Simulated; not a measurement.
# Al(100) / 3 layers LiH / Al(100) under bias

How much leaks through the barrier in Al(100) / 3 layers LiH / Al(100)?

Program: an electronic-structure code. Level of theory: plane-wave DFT, PBE+D3(BJ), PAW files; relaxation of a short slab with its lowest layers held, in the first sound run; inputs show where later runs differ. Results are calculated unless marked as measured.

## (1) Set-up

The cell holds 14 atoms: 8 Al, 3 H and 3 Li. Its edges and angles: a = 2.862 Å, b = 2.862 Å, c = 35.225 Å, α = 90.0°, β = 90.0°, γ = 90.0°. It derives from LiH and Al. Vacuum lies along c.

## (2) Relaxation of a short slab

The distances at the junction aren't known in advance. A short slab of four layers a side finds them cheaply; its lowest layers are held. D3(BJ) dispersion is added in case the barrier binds weakly; it also acts between the metal's atoms, where it tends to overbind.

o

File input.yaml:

```yaml
crystal:
  lattice:
    - [2.862347037, 0.0, 0.0]
    - [0.0, 2.862347037, 0.0]
    - [0.0, 0.0, 35.2245901769]
  atoms:
    - { symbol: Al, position: [0.5, 0.5, 0.1703355517] }
    - { symbol: Al, position: [0.0, 0.0, 0.2277949853] }
    - { symbol: Al, position: [0.5, 0.5, 0.2852544188] }
    - { symbol: Al, position: [0.0, 0.0, 0.3427138524] }
    - { symbol: H, position: [0.0, 0.0, 0.3989578998] }
    - { symbol: Li, position: [0.5, 0.5, 0.3989578998] }
    - { symbol: H, position: [0.5, 0.5, 0.4574161121] }
    - { symbol: Li, position: [0.0, 0.0, 0.4574161121] }
    - { symbol: H, position: [0.0, 0.0, 0.5158743244] }
    - { symbol: Li, position: [0.5, 0.5, 0.5158743244] }
    - { symbol: Al, position: [0.0, 0.0, 0.5721183717] }
    - { symbol: Al, position: [0.5, 0.5, 0.6295778053] }
    - { symbol: Al, position: [0.0, 0.0, 0.6870372389] }
    - { symbol: Al, position: [0.5, 0.5, 0.7444966725] }
kpoints:
  mp_grid: { grid: [9, 9, 1] }
hamiltonian:
  xc: pbe
  dispersion: d3bj
scf:
  occupations: { method: fermi_dirac, width: 0.1 }
relax:
  f_tol: 0.03
  max_steps: 80
  constraints: [{ sites: [0, 1] }]
output:
  write_potential: true
  write_density: true
  volumetric_format: npy
```

Run with:

```console
$ dft run input.yaml --threads 8 --pin off --max-ram 14336MiB --backend cpu --events-out ev --progress --plain --runs-dir out
```

Numbers of over 12 decimals in the logs are rounded to 6 here.

Output:

```text
Warning: crystal.symmetry: narrowed to the stabiliser of the relax constraints — unitary ops 16 → 8; lowered at sites 0, 1, 12, 13 (the operations that carried what is held of a site onto what its image site leaves free; the constrained walk keeps no symmetry that its constraints do not admit)
Engine: dft, aarch64-unknown-linux-gnu
Pseudopotentials: kind: paw
Pseudopotential: Al, paw, valence charge 3, recommended cutoff 420 eV (normal), Al.paw
Pseudopotential: H, paw, valence charge 1, recommended cutoff 420 eV (normal), H.paw
Pseudopotential: Li, paw, valence charge 3, recommended cutoff 420 eV (normal), Li.paw
Functional definition: PBE
  parameter kappa = 0.804
  parameter beta = 0.066725
  exchange = pbe_x(kappa = kappa, mu = beta*pi^2/3)
  correlation = pbe_c(beta = beta)
Crystal: 14 atoms, lattice volume = 288.596 Å³
Basis set: ecut = 420 eV, 5649 PW (Γ), exchange–correlation on 40×40×480 points (8 copies of the dense FFT grid, shifted against one another)
Bands: 32, of which v1, the nominal top of the filled ones, is band 18 counted from 1 (17 counted from 0)
Symmetry: 8 space group operations
k-points: 15 of 81
Non-local potential: Al, projectors of the file, l = 0: 2, l = 1: 2, l = 2: 1
Non-local potential: H, projectors of the file, l = 0: 2, l = 1: 1
Non-local potential: Li, projectors of the file, l = 0: 3, l = 1: 2, l = 2: 1
PAW form: soft (Blöchl's): semilocal exchange-correlation on the pseudo side does not see the compensation charge
PAW one-centre angular grid: Al, 110 points (default); XC on 64 Gauss nodes
PAW one-centre angular grid: H, 110 points (default); XC on 64 Gauss nodes
PAW one-centre angular grid: Li, 110 points (default); XC on 64 Gauss nodes
Initial density: superposition of atomic densities (neutral atoms: chi_scale 0, normalization atom), corrected by the library's trained network
Initial wavefunctions: pseudopotential atomic-orbital guess
Functional: x = pbe(κ = 0.804, μ = 0.219515), c = pbe(β = 0.066725)
SCF iter   1: F=—  HF=-4965.250130 eV  |F-HF|=—  |Δ(HF+E_count)|=         —  Δρ=1.85e-3  dr2=2.50e-1  ethr=1.77e-3  ⟨swp⟩=10.8  Hψ=3215  notcnv=0  defer=8
preconditioner: auto → LDOS  [metal: Δε(μ)=0.019 eV  Ē_g=7.408 eV  σ=0.100 eV  W_gap=0.05  n_scr=20 (ndim 8)  ℏωp=12.0 eV  f_vac=0.300  D(μ)=5.44/eV (n_scr^D=20)  β→1.0]
SCF iter   2: F=—  HF=-4965.247062 eV  |F-HF|=—  |Δ(HF+E_count)|=   3.07e-3  Δρ=4.78e-4  dr2=1.90e-3  ethr=6.93e-4  ⟨swp⟩=1.3  Hψ=633  notcnv=0  defer=31
SCF iter   3: F=—  HF=-4965.247727 eV  |F-HF|=—  |Δ(HF+E_count)|=   6.64e-4  Δρ=1.15e-4  dr2=5.11e-4  ethr=5.27e-6  ⟨swp⟩=2.6  Hψ=713  notcnv=0  defer=31
iter 4 did not close the SCF: its close was put off for the readings that it lacked (scf_convergence_deferred on its scf_iter line)
SCF iter   4: F=-4965.247708 eV  HF=-4965.247714 eV  |F-HF|=5.15e-6  |Δ(HF+E_count)|=   1.30e-5  Δρ=3.84e-5  dr2=9.72e-6  ethr=1.42e-6  ⟨swp⟩=1.2  Hψ=473  notcnv=0  defer=32
iter 5 did not close the SCF: its close was put off for the readings that it lacked (scf_convergence_deferred on its scf_iter line)
SCF iter   5: F=-4965.247713 eV  HF=-4965.247713 eV  |F-HF|=8.90e-7  |Δ(HF+E_count)|=   1.37e-7  Δρ=9.33e-6  dr2=1.42e-6  ethr=2.70e-8  ⟨swp⟩=2.4  Hψ=707  notcnv=0  defer=32
SCF iter   6: F=-4965.247714 eV  HF=-4965.247714 eV  |F-HF|=3.04e-9  |Δ(HF+E_count)|=   2.68e-7  Δρ=1.77e-6  dr2=1.65e-8  ethr=3.95e-9  ⟨swp⟩=9.1  Hψ=3066  notcnv=0
SCF 1 converged in 6 iterations: F = -4965.247714 eV  dr2 = 1.65e-8
  greatest PAW one-centre occupation: 1.000 electrons in one spin orbital (limit 2), on the Li atom at site 5 (counted from 0), in its partial waves of l = 0
relax step   1: F+E_penalty+E_count = -4965.24771370 eV  Δ(F+E_penalty+E_count) = +0.000e0 eV  max|allowed force component| = 2.746e-1 eV/Å  Δτ_max = 0.0000 Å  (6 SCF iters, dr2 threshold 2.25e-5 eV, accepted)
Initial density: handed on by an earlier stage of this run
Initial wavefunctions: those handed on with the density
iter 1 solved again at ethr=8.12e-4 eV; its pass at ethr=3.10e-3 eV (dr2=2.92e-1 eV) is discarded
SCF iter   1: F=—  HF=-4965.342101 eV  |F-HF|=—  |Δ(HF+E_count)|=         —  Δρ=4.59e-3  dr2=2.60e-1  ethr=8.12e-4  ⟨swp⟩=1.4  Hψ=2039  notcnv=0  defer=44
preconditioner: auto → LDOS  [metal: Δε(μ)=0.048 eV  Ē_g=7.381 eV  σ=0.100 eV  W_gap=0.12  n_scr=20 (ndim 8)  ℏωp=12.0 eV  f_vac=0.295  D(μ)=5.41/eV (n_scr^D=20)  β→1.0]
SCF iter   2: F=—  HF=-4965.302835 eV  |F-HF|=—  |Δ(HF+E_count)|=   3.93e-2  Δρ=1.22e-3  dr2=1.47e-2  ethr=7.21e-4  ⟨swp⟩=2.6  Hψ=710  notcnv=0  defer=44
SCF iter   3: F=—  HF=-4965.301672 eV  |F-HF|=—  |Δ(HF+E_count)|=   1.16e-3  Δρ=4.01e-4  dr2=1.69e-3  ethr=4.10e-5  ⟨swp⟩=2.1  Hψ=736  notcnv=0  defer=44
SCF iter   4: F=—  HF=-4965.301616 eV  |F-HF|=—  |Δ(HF+E_count)|=   5.55e-5  Δρ=8.40e-5  dr2=8.56e-5  ethr=4.70e-6  ⟨swp⟩=2.2  Hψ=691  notcnv=0  defer=44
SCF iter   5: F=—  HF=-4965.301620 eV  |F-HF|=—  |Δ(HF+E_count)|=   3.94e-6  Δρ=2.31e-5  dr2=7.01e-6  ethr=2.38e-7  ⟨swp⟩=2.1  Hψ=638  notcnv=0  defer=44
SCF iter   6: F=-4965.301621 eV  HF=-4965.301621 eV  |F-HF|=1.50e-8  |Δ(HF+E_count)|=   9.06e-7  Δρ=4.98e-6  dr2=1.63e-7  ethr=1.31e-8  ⟨swp⟩=10.8  Hψ=3074  notcnv=0
SCF 2 converged in 6 iterations: F = -4965.301621 eV  dr2 = 1.63e-7
  greatest PAW one-centre occupation: 1.000 electrons in one spin orbital (limit 2), on the Li atom at site 7 (counted from 0), in its partial waves of l = 0
relax step   2: F+E_penalty+E_count = -4965.30162117 eV  Δ(F+E_penalty+E_count) = -5.391e-2 eV  max|allowed force component| = 1.638e-1 eV/Å  Δτ_max = 0.1183 Å  (6 SCF iters, dr2 threshold 4.71e-6 eV, accepted)
iter 1 solved again at ethr=8.80e-4 eV; its pass at ethr=3.10e-3 eV (dr2=3.17e-1 eV) is discarded
SCF iter   1: F=—  HF=-4965.363817 eV  |F-HF|=—  |Δ(HF+E_count)|=         —  Δρ=5.14e-3  dr2=3.16e-1  ethr=8.80e-4  ⟨swp⟩=1.1  Hψ=2299  notcnv=0  defer=43
preconditioner: auto → LDOS  [metal: Δε(μ)=0.024 eV  Ē_g=7.347 eV  σ=0.100 eV  W_gap=0.06  n_scr=20 (ndim 8)  ℏωp=12.0 eV  f_vac=0.290  D(μ)=5.13/eV (n_scr^D=20)  β→1.0]
SCF iter   2: F=—  HF=-4965.317085 eV  |F-HF|=—  |Δ(HF+E_count)|=   4.67e-2  Δρ=1.10e-3  dr2=2.00e-2  ethr=8.78e-4  ⟨swp⟩=2.5  Hψ=669  notcnv=0  defer=43
SCF iter   3: F=—  HF=-4965.316537 eV  |F-HF|=—  |Δ(HF+E_count)|=   5.48e-4  Δρ=2.98e-4  dr2=1.13e-3  ethr=5.56e-5  ⟨swp⟩=2.1  Hψ=669  notcnv=0  defer=43
SCF iter   4: F=—  HF=-4965.316788 eV  |F-HF|=—  |Δ(HF+E_count)|=   2.51e-4  Δρ=1.02e-4  dr2=1.70e-4  ethr=3.15e-6  ⟨swp⟩=2.2  Hψ=649  notcnv=0  defer=44
SCF iter   5: F=—  HF=-4965.316784 eV  |F-HF|=—  |Δ(HF+E_count)|=   3.65e-6  Δρ=2.49e-5  dr2=1.34e-5  ethr=4.71e-7  ⟨swp⟩=1.5  Hψ=509  notcnv=0  defer=44
SCF iter   6: F=-4965.316784 eV  HF=-4965.316785 eV  |F-HF|=3.56e-7  |Δ(HF+E_count)|=   3.73e-7  Δρ=5.31e-6  dr2=5.21e-7  ethr=4.66e-9  ⟨swp⟩=11.3  Hψ=3237  notcnv=0
SCF 3 converged in 6 iterations: F = -4965.316784 eV  dr2 = 5.21e-7
relax step   3: F+E_penalty+E_count = -4965.31678439 eV  Δ(F+E_penalty+E_count) = -1.516e-2 eV  max|allowed force component| = 1.516e-1 eV/Å  Δτ_max = 0.1828 Å  (6 SCF iters, dr2 threshold 1.68e-6 eV, accepted)
[...]
relax step   4: F+E_penalty+E_count = -4965.32741605 eV  Δ(F+E_penalty+E_count) = -1.063e-2 eV  max|allowed force component| = 6.771e-2 eV/Å  Δτ_max = 0.1065 Å  (5 SCF iters, dr2 threshold 8.18e-6 eV, accepted)
[...]
relax step   5: F+E_penalty+E_count = -4965.33155466 eV  Δ(F+E_penalty+E_count) = -4.139e-3 eV  max|allowed force component| = 2.700e-2 eV/Å  Δτ_max = 0.1152 Å  (5 SCF iters, dr2 threshold 9.14e-7 eV, accepted)
[...]
relax step   6: F+E_penalty+E_count = -4965.33155506 eV  Δ(F+E_penalty+E_count) = -3.948e-7 eV  max|allowed force component| = 2.710e-2 eV/Å  Δτ_max = 0.0000 Å  (3 SCF iters, accepted)
[...]
relax step   7: F+E_penalty+E_count = -4965.33249880 eV  Δ(F+E_penalty+E_count) = -9.437e-4 eV  max|allowed force component| = 6.759e-2 eV/Å  Δτ_max = 0.1256 Å  (6 SCF iters, accepted)
[...]
relax step   8: F+E_penalty+E_count = -4965.33365545 eV  Δ(F+E_penalty+E_count) = -1.157e-3 eV  max|allowed force component| = 1.913e-2 eV/Å  Δτ_max = 0.0290 Å  (5 SCF iters, dr2 threshold 4.57e-6 eV, accepted)
iter 1 solved again at ethr=5.60e-10 eV; its pass at ethr=3.10e-3 eV (dr2=2.02e-7 eV) is discarded
SCF iter   1: F=—  HF=-4965.333257 eV  |F-HF|=—  |Δ(HF+E_count)|=         —  Δρ=4.64e-6  dr2=2.04e-7  ethr=5.60e-10  ⟨swp⟩=1.0  Hψ=1323  notcnv=0  defer=50
preconditioner: auto → LDOS  [metal: Δε(μ)=0.058 eV  Ē_g=7.286 eV  σ=0.100 eV  W_gap=0.14  n_scr=20 (ndim 8)  ℏωp=12.0 eV  f_vac=0.281  D(μ)=4.97/eV (n_scr^D=18)  β→1.0]
SCF iter   2: F=—  HF=-4965.333656 eV  |F-HF|=—  |Δ(HF+E_count)|=   3.98e-4  Δρ=3.22e-6  dr2=1.08e-7  ethr=5.60e-10  ⟨swp⟩=2.0  Hψ=725  notcnv=0  defer=50
SCF iter   3: F=-4965.333656 eV  HF=-4965.333656 eV  |F-HF|=1.25e-8  |Δ(HF+E_count)|=   2.17e-8  Δρ=1.28e-6  dr2=1.93e-8  ethr=2.78e-10  ⟨swp⟩=8.9  Hψ=2435  notcnv=0
SCF 9 converged in 3 iterations: F = -4965.333656 eV  dr2 = 1.93e-8
relax step   9: F+E_penalty+E_count = -4965.33365554 eV  Δ(F+E_penalty+E_count) = -9.013e-8 eV  max|allowed force component| = 1.914e-2 eV/Å  Δτ_max = 0.0000 Å  (3 SCF iters, accepted)
NSCF: frozen V_eff on 15 k-points
the band table was solved once a step of the walk had ended and its energy, with any forces and stress, was formed, with the checks that follow a solve (3579 applications of the Hamiltonian). They found nothing against the state; the energy, forces and stress were not computed again (output.eigenvalues in the input reference)
WARN: The output density's exchange-correlation potential varies sharply where the density is thin. Do not read a vacuum level from v_tot or v_xc, or from such a field of the output density. On a cell that repeats whose density bears no net charge and no dipole along the vacuum's axis use v_es (v_loc + v_h of the components); under efield.dipole_correction with no amplitude use v_es + v_field, which holds any externa [...]
SCF converged after 3 iterations
Free energy (F): -4965.333656 eV
Harris-Foulkes:  -4965.333656 eV  (|F-HF|=1.25e-8)
Internal energy: -4965.178980 eV  (E = F + TS)
E sigma→0 (E₀):  -4965.256318 eV
Entropy (-TS):   -0.154675 eV (-11.048 meV/atom)
Fermi energy:    2.531525 eV
--- Per-component energies (eV) ---
  E_band       = -310.441009
  E_kinetic    = 280.071253
  E_local      = -12175.117555  (includes V_loc(G=0)·N_el)
  E_nonlocal   = -11.973756
  E_hartree    = 5984.106155
  E_xc         = -373.049259
  E_vxc        = -302.680704  (∫ρ·V_xc dr)
  E_paw        = -3802.752414  (= ΣΔE_a)
  E_vpaw       = -68.940930  (= ΣTr[D̂ρ^β])
  E_aug_tail   = -0.003270  (compensation charges beyond the density's cutoff)
  E_ewald      = 5136.693915
  E_disp       = -3.154050  (pairwise vdW)
  E_smearing   = -0.154675  (= −TS)
  E_closure    = 0.000000  (closes the sum)
  Σ components = -4965.333656   (vs F -4965.333656, Δ=0.00e0)
--- Forces (eV/Å), atoms counted from 1 ---
  atom   1  Al    -0.00000000     0.00000000    -0.08881955
  atom   2  Al     0.00000000    -0.00000000     0.08081840
  atom   3  Al    -0.00000000     0.00000000    -0.00146022
  atom   4  Al     0.00000000     0.00000000     0.00844741
  atom   5  H     -0.00000000    -0.00000000    -0.00255840
  atom   6  Li    -0.00000000    -0.00000000    -0.00681106
  atom   7  H      0.00000000    -0.00000000     0.01913838
  atom   8  Li    -0.00000000    -0.00000000    -0.00566887
  atom   9  H      0.00000000    -0.00000000     0.00666365
  atom  10  Li     0.00000000    -0.00000000     0.00183151
  atom  11  Al    -0.00000000     0.00000000    -0.00492953
  atom  12  Al    -0.00000000     0.00000000    -0.01396277
  atom  13  Al     0.00000000    -0.00000000     0.01296622
  atom  14  Al    -0.00000000     0.00000000    -0.00568046
  max |Σ_I F_I| component: 2.53e-5 eV/Å
--- Band table (eV; the first three rows and the last of 15) ---
  k-point 0: bands = [... 14 lower, 0.6892, 1.5345, 3.8362, 4.4896, 6.0951, 6.4544, 7.4579, 7.5448, ... 10 higher]
  k-point 1: bands = [... 14 lower, 0.8877, 1.6513, 4.0370, 4.6397, 5.4812, 5.5436, 6.2480, 6.5964, ... 10 higher]
  k-point 2: bands = [... 14 lower, 1.4750, 1.9575, 2.4774, 2.5391, 3.6229, 3.6930, 4.6788, 5.1340, ... 10 higher]
  k-point 14: bands = [... 14 lower, 1.5783, 1.6405, 2.0766, 2.1040, 2.8300, 2.8705, 3.0230, 3.0360, ... 10 higher]
--- Relaxed structure (9 steps of the walk, 9 accepted, 0 SCFs on fresh bases) ---
  F+E_penalty+E_count = -4965.33365554 eV   max|allowed force component| = 1.914e-2 eV/Å
  atoms:
    - { symbol: Al, position: [0.500000, 0.500000, 0.170336] }
    - { symbol: Al, position: [0.0, 0.0, 0.227795] }
    - { symbol: Al, position: [0.500000, 0.500000, 0.287052] }
    - { symbol: Al, position: [6.7609790681439365e-18, 0, 0.345542] }
    - { symbol: H, position: [2.102575686564184e-17, 0, 0.407752] }
    - { symbol: Li, position: [0.500000, 0.500000, 0.407786] }
    - { symbol: H, position: [0.500000, 0.500000, 0.463376] }
    - { symbol: Li, position: [1.620979194977094e-17, 0, 0.464196] }
    - { symbol: H, position: [7.739189969680413e-18, 0, 0.519111] }
    - { symbol: Li, position: [0.500000, 0.500000, 0.520814] }
    - { symbol: Al, position: [3.1267434728676956e-17, 0.0, 0.585196] }
    - { symbol: Al, position: [0.500000, 0.500000, 0.644165] }
    - { symbol: Al, position: [4.045898514566644e-17, 0, 0.703959] }
    - { symbol: Al, position: [0.500000, 0.500000, 0.762588] }
```

Elapsed: 14 s, on 8 threads of Arm Neoverse V2, shared host; peak memory 0.75 GiB; 97 s of CPU time.

The steps of the relaxation:

| step | energy less that of the first step (eV) | largest force component (eV/Å) |
| --- | --- | --- |
| 1 | 0.0000 | 0.2746 |
| 2 | -0.0539 | 0.1638 |
| 3 | -0.0691 | 0.1516 |
| 4 | -0.0797 | 0.0677 |
| 5 | -0.0838 | 0.0270 |
| 6 | -0.0838 | 0.0271 |
| 7 | -0.0848 | 0.0676 |
| 8 | -0.0859 | 0.0191 |
| 9 | -0.0859 | 0.0191 |

The atoms that moved most (Å):

```csv
atom,dx,dy,dz,length
Al14,0.000,0.000,0.637,0.637
Al13,0.000,0.000,0.596,0.596
Al12,0.000,0.000,0.514,0.514
Al11,0.000,0.000,0.461,0.461
Li6,0.000,0.000,0.311,0.311
H5,0.000,0.000,0.310,0.310
Li8,0.000,0.000,0.239,0.239
H7,0.000,0.000,0.210,0.210
```

This step gave:

- free energy: -4965.3337 eV
- energy at zero smearing: -4965.2563 eV
- Fermi energy: 2.532 eV

The largest force component on a free atom ends at 0.019 eV/Å, under the tolerance of 0.03, after 9 steps.

(Part 1 of 2 ends here.)

[Logs are printed without paths, hosts, clocks, repeated set-up lines and the standing remarks that a program may print on its own settings, such as how far it seeks lower states.]

[Hosts, paths, dates, database ids (printed as entryN), source tags and the programs' standing remarks are cut or masked in the printed files.]
